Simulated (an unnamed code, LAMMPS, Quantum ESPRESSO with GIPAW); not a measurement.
# Melt-quench, DFT and GIPAW on a model amorphous boron-doped silica, part 2 of 2

LAMMPS, the unnamed code and Quantum ESPRESSO with GIPAW; PBE.

So far. Step 3 (Field gradients): ELF in the ac plane at fractional y = 0.596, with atoms of Si and B and O within 0.2 Å of it. It is the smooth field of the valence electrons, not physical close to the nuclei.

## (6) Sites, surroundings and shifts

A spectrum shows classes of sites and no single atoms, so each atom is labelled by its neighbours.

Reference lines, from the same functional and files: 29Si: δ = (307.6 − σ) / 1.246, zero at TMS, fitted to 11 measured sites in Al2Si2O5(OH)4, Al2SiO5, BaSiO3, Li2Si2O5, LiAlSi2O6, Mg3Si4O10(OH)2, Na2Si2O5, SiO2 and SrLi2SiO4 and others, with a scatter of 1.4 ppm (standard error over the points kept); 11B: δ = (94.1 − σ) / 0.982, zero at BF3·OEt2, fitted to 4 measured sites in BN, Ca(BH4)2, CaB2Si2O8 and Na2Al2B2O7, with a scatter of 0.19 ppm (standard error over the points kept); 17O: δ = (263.5 − σ) / 1.182, zero at liquid water, fitted to 7 measured sites in Al2O3, Li2SO4·H2O, MgO, Na2Si2O5 and SiO2, with a scatter of 5.0 ppm (standard error over the points kept). Those crystals were relaxed in atoms and cell by the unnamed code on the PAW set used for this model (soft_1). The σ that goes into the lines is σ_iso plus the shape term of a spherical sample, 7.0 ppm here. The silicon line rests on four-coordinate oxides alone. NaBH4 (an ordered model of a disordered phase, 8 ppm off the line) was left out of the boron fit. Of the shifts, some of 29Si (fitted from -108.5 to -68 ppm) lie beyond the fitted range, where the error can exceed the scatter.

The shieldings hold no macroscopic shape term. Neighbours count within bond cut-offs, each next neighbour once, also across a shared edge; Qn counts bridges to any network cation, and angles are those at anions between two network cations; modifiers count anions within a fixed reach (Li 2.6, Na and Ca 3.0, Sr 3.2, Ba 3.4, K 3.45 Å to O), and bonds to H stay out of an anion's mean; (×n) marks like atoms. Qn is a tetrahedron with n bridging anions; a number in brackets is a coordination number. C_Q is for 11B and 17O.

| atom | surroundings | further | mean bond (Å) | bridge angle (°) | σ_iso (ppm) | span (ppm) | δ_iso (ppm) | C_Q (MHz) | η_Q |
| --- | --- | --- | --- | --- | --- | --- | --- | --- | --- |
| Si1 | Q4 | next 4 Si | 1.632 | 143 | 433.2 | 19.6 | -106.4 | - | - |
| Si2 | Q4 | next 4 Si | 1.637 | 151 | 443.2 | 19.5 | -114.4 | - | - |
| Si3 | Q4 | next 4 Si | 1.644 | 146 | 434.6 | 19.4 | -107.6 | - | - |
| Si4 | Q4 | next 1 B, 3 Si | 1.626 | 139 | 424.7 | 10.0 | -99.6 | - | - |
| Si5 | Q4 | next 4 Si | 1.643 | 150 | 441.0 | 24.8 | -112.7 | - | - |
| Si6 | Q4 | next 2 B, 2 Si | 1.623 | 142 | 436.1 | 12.1 | -108.8 | - | - |
| Si7 | Q4 | next 4 Si | 1.626 | 137 | 425.5 | 8.1 | -100.2 | - | - |
| Si8 | Q4 | next 1 B, 3 Si | 1.625 | 148 | 439.5 | 21.3 | -111.5 | - | - |
| Si9 | Q4 | next 4 Si | 1.632 | 145 | 434.2 | 13.5 | -107.2 | - | - |
| Si10 | Q4 | next 1 B, 3 Si | 1.628 | 146 | 435.5 | 10.5 | -108.2 | - | - |
| Si11 | Q4 | next 1 B, 3 Si | 1.632 | 130 | 419.5 | 21.0 | -95.4 | - | - |
| Si12 | Q4 | next 4 Si | 1.632 | 142 | 430.0 | 22.7 | -103.9 | - | - |
| B13 | B[3] | next 3 Si | 1.374 | 133 | 74.1 | 13.9 | 13.3 | 2.49 | 0.18 |
| B14 | B[3] | next 3 Si | 1.379 | 138 | 75.7 | 8.0 | 11.7 | 2.59 | 0.08 |
| O15 | bridging Si-O-Si | - | 1.623 | 154 | 209.4 | - | 39.9 | -6.58 | 0.05 |
| O16 | bridging Si-O-Si | - | 1.644 | 157 | 205.2 | - | 43.4 | -7.38 | 0.16 |
| O17 | bridging Si-O-Si | - | 1.625 | 155 | 198.2 | - | 49.3 | -6.59 | 0.02 |
| O18 | bridging Si-O-Si | - | 1.616 | 135 | 195.3 | - | 51.8 | -5.33 | 0.57 |
| O19 | bridging B-O-Si | - | 1.498 | 141 | 174.9 | - | 69.1 | -6.69 | 0.65 |
| O20 | bridging Si-O-Si | - | 1.631 | 129 | 189.6 | - | 56.6 | -5.40 | 0.27 |
| O21 | bridging B-O-Si | - | 1.505 | 133 | 175.9 | - | 68.2 | -6.04 | 0.51 |
| O22 | bridging Si-O-Si | - | 1.619 | 161 | 215.8 | - | 34.4 | -6.75 | 0.13 |
| O23 | bridging Si-O-Si | - | 1.628 | 148 | 211.4 | - | 38.2 | -6.51 | 0.25 |
| O24 | bridging Si-O-Si | - | 1.618 | 138 | 205.2 | - | 43.4 | -5.80 | 0.21 |
| O25 | bridging Si-O-Si | - | 1.637 | 128 | 192.5 | - | 54.1 | -5.63 | 0.48 |
| O26 | bridging Si-O-Si | - | 1.621 | 151 | 215.6 | - | 34.6 | -6.56 | 0.26 |
| O27 | bridging Si-O-Si | - | 1.628 | 138 | 196.6 | - | 50.7 | -5.83 | 0.43 |
| O28 | bridging Si-O-Si | - | 1.639 | 138 | 211.4 | - | 38.2 | -6.49 | 0.17 |
| O29 | bridging B-O-Si | - | 1.513 | 129 | 170.7 | - | 72.6 | -6.56 | 0.88 |
| O30 | bridging Si-O-Si | - | 1.626 | 136 | 205.0 | - | 43.6 | -5.68 | 0.27 |
| O31 | bridging Si-O-Si | - | 1.636 | 131 | 203.6 | - | 44.8 | -5.80 | 0.52 |
| O32 | bridging B-O-Si | - | 1.505 | 138 | 177.8 | - | 66.6 | -6.60 | 0.64 |
| O33 | bridging Si-O-Si | - | 1.654 | 157 | 212.7 | - | 37.1 | -7.60 | 0.17 |
| O34 | bridging Si-O-Si | - | 1.629 | 141 | 209.9 | - | 39.4 | -6.01 | 0.31 |
| O35 | bridging Si-O-Si | - | 1.619 | 140 | 209.7 | - | 39.6 | -5.72 | 0.17 |
| O36 | bridging B-O-Si | - | 1.508 | 126 | 163.8 | - | 78.5 | -5.82 | 0.38 |
| O37 | bridging Si-O-Si | - | 1.622 | 168 | 216.5 | - | 33.8 | -6.79 | 0.03 |
| O38 | bridging B-O-Si | - | 1.500 | 148 | 180.2 | - | 64.6 | -6.72 | 0.50 |
| O39 | bridging Si-O-Si | - | 1.667 | 138 | 200.2 | - | 47.6 | -7.56 | 0.12 |
| O40 | bridging Si-O-Si | - | 1.638 | 140 | 191.3 | - | 55.2 | -6.24 | 0.20 |
| O41 | bridging Si-O-Si | - | 1.640 | 151 | 213.6 | - | 36.3 | -6.78 | 0.10 |

Gathered by surroundings (P_Q = |C_Q| (1 + η²/3)^½):

| nucleus | surroundings | atoms | scale | mean (ppm) | range (ppm) | mean P_Q (MHz) |
| --- | --- | --- | --- | --- | --- | --- |
| 29Si | Q4 | 12 | δ_iso | -106.3 | -114.4 to -95.4 | - |
| 11B | B[3] | 2 | δ_iso | 12.5 | 11.7 to 13.3 | 2.55 |
| 17O | bridging B-O-Si | 6 | δ_iso | 69.9 | 64.6 to 78.5 | 6.80 |
| 17O | bridging Si-O-Si | 21 | δ_iso | 43.4 | 33.8 to 56.6 | 6.41 |

Simulated spectrum: 29Si MAS at 30 kHz, 14.1 T (119.4 MHz), lines broadened by 6 ppm; rigid lattice, with dipolar and J couplings left out.

δ (ppm), intensity and a bar:
```
    -70.7       0.00 
    -72.7       0.00 
    -74.6       0.00 
    -76.6       0.00 
    -78.5       0.01 
    -80.5       0.01 
    -82.5       0.01 
    -84.4       0.01 
    -86.4       0.01 
    -88.3       0.02 #
    -90.3       0.04 #
    -92.3       0.11 ###
    -94.2       0.21 ######
    -96.2       0.31 #########
    -98.1       0.41 ############
   -100.1       0.49 ###############
   -102.1       0.51 ###############
   -104.0       0.64 ###################
   -106.0       0.88 ##########################
   -107.8       1.00 ##############################
   -108.0       1.00 ##############################
   -109.9       0.88 ##########################
   -111.9       0.70 #####################
   -113.8       0.53 ################
   -115.8       0.31 #########
   -117.8       0.14 ####
   -119.7       0.05 ##
   -121.7       0.03 #
   -123.6       0.02 #
   -125.6       0.01 
   -127.6       0.01 
   -129.5       0.01 
   -131.5       0.01 
   -133.5       0.01 
   -135.4       0.00 
   -137.4       0.00 
   -139.2       0.00
```

Well-separated maxima, weaker and overlapping ones left out (ppm: height): -107.8: 1.00.

Simulated spectrum: 11B fast MAS, 9.4 T (128.4 MHz), central transition to second order, lines broadened by 0.6 ppm; rigid lattice, with dipolar and J couplings and satellite transitions left out.

δ (ppm), intensity and a bar:
```
     14.4       0.00 
     13.5       0.00 
     12.6       0.00 
     11.7       0.01 
     10.8       0.24 #######
      9.9       0.36 ###########
      9.0       0.53 ################
      8.1       0.92 ############################
      7.5       1.00 ##############################
      7.1       0.90 ###########################
      6.2       0.66 ####################
      5.3       0.58 #################
      4.4       0.53 ################
      3.5       0.51 ###############
      2.6       0.50 ###############
      1.7       0.51 ###############
      0.8       0.54 ################
     -0.1       0.62 ###################
     -0.7       0.72 ######################
     -1.0       0.66 ####################
     -1.9       0.55 ################
     -2.8       0.47 ##############
     -3.7       0.57 #################
     -3.8       0.57 #################
     -4.6       0.32 ##########
     -5.5       0.09 ###
     -6.4       0.08 ##
     -7.3       0.08 ##
     -8.2       0.07 ##
     -9.1       0.07 ##
    -10.0       0.07 ##
    -10.9       0.04 #
    -11.8       0.03 #
    -12.7       0.03 #
    -13.6       0.02 #
    -14.5       0.00 
    -15.4       0.00 
    -16.3       0.00 
    -17.1       0.00
```

Well-separated maxima, weaker and overlapping ones left out (ppm: height): 7.5: 1.00, -0.7: 0.72, -3.8: 0.57.

Simulated spectrum: 17O fast MAS, 11.7 T (67.6 MHz), central transition to second order, lines broadened by 8 ppm; rigid lattice, with dipolar and J couplings and satellite transitions left out.

δ (ppm), intensity and a bar:
```
      113       0.00 
      105       0.00 
       96       0.00 
       87       0.00 
       78       0.00 
       69       0.04 #
       61       0.09 ###
       52       0.15 #####
       43       0.27 ########
       34       0.41 ############
       25       0.68 ####################
       16       0.94 ############################
       11       1.00 ##############################
        8       0.98 #############################
       -1       0.87 ##########################
      -10       0.76 #######################
      -19       0.70 #####################
      -28       0.57 #################
      -36       0.45 ##############
      -45       0.41 ############
      -54       0.34 ##########
      -63       0.24 #######
      -72       0.14 ####
      -81       0.08 ###
      -89       0.05 ##
      -98       0.03 #
     -107       0.02 #
     -116       0.01 
     -125       0.01 
     -133       0.01 
     -142       0.00 
     -151       0.00 
     -160       0.00 
     -169       0.00 
     -177       0.00 
     -186       0.00 
     -194       0.00
```

Well-separated maxima, weaker and overlapping ones left out (ppm: height): 11: 1.00.

## (7) What came out

| Quantity | Value |
| --- | --- |
| non-bridging anions per network cation | 0.00 |
| share of four-coordinate boron | 0 of 2 |
| 29Si in Q4 | 12 atoms, mean δ_iso -106.3 ppm |
| 11B, B with 3 neighbours | 2 atoms, mean δ_iso 12.5 ppm, mean P_Q 2.55 MHz |
| 17O, bridging B-O-Si | 6 atoms, mean δ_iso 69.9 ppm, mean P_Q 6.80 MHz |
| 17O, bridging Si-O-Si | 21 atoms, mean δ_iso 43.4 ppm, mean P_Q 6.41 MHz |

What this shows: The 41 atoms fall into 4 classes of surroundings; 29Si covers δ_iso -114.4 to -95.4 ppm over Q4. Over the 12 sites of class Q4, δ_iso falls with the mean bridging angle, by 0.94 ppm for each degree (correlation -0.95). The cell shrank by 4.4 % in volume. A cell this small, quenched at 20 K/ps, samples local units but gives no reliable shares of them. Strain and the lack of motion tend to raise the couplings of tetrahedral and modifier sites above measured ones. In tests on four oxide crystals this set-up gave field gradients 4 to 9 % above those of a second PAW code at oxygen, and 6 % below at Al in corundum. The response used a single k-point, (¼, ¼, ¼). In tests on three oxide cells of about 25 atoms that left errors of 1 to 3.5 ppm on Si and Al, under 1 ppm on B, Li and H and 5 to 12 ppm on O (r.m.s., against a shifted 2×2×2 mesh); other nuclei were not tested. Spans missed by up to 10 ppm on Si and Al and by tens of ppm on O, so none are given for anions.

Wall times in the study that this comes from, which may hold more runs than are used here (Si12B2O27, 41 atoms), on shared hosts:

| program | run | level | k-mesh | cutoff | hardware | wall time |
| --- | --- | --- | --- | --- | --- | --- |
| unnamed code | cell relaxation | PBE | 2×2×2 | 420 eV | 4 threads of Arm Neoverse V2 | 2 min |
| unnamed code | SCF and fields at the nuclei | PBE | 2×2×2 | 420 eV | 4 threads of Arm Neoverse V2 | 20 s |

Each time is that of one step. Some steps read the files of earlier runs, which need not all be listed here.

[Logs are printed without paths, hosts, clocks, repeated set-up lines and the standing remarks that a program may print on its own settings, such as how far it seeks lower states.]

[Hosts, paths, dates, database ids (printed as entryN), source tags and the programs' standing remarks are cut or masked in the printed files.]

[Where a shifted k mesh is named, it is that of the shielding runs; field gradients and relaxations by the unnamed code can have run on the unshifted mesh.]

[This study's Quantum ESPRESSO runs used a patched development version (8.0dev).]
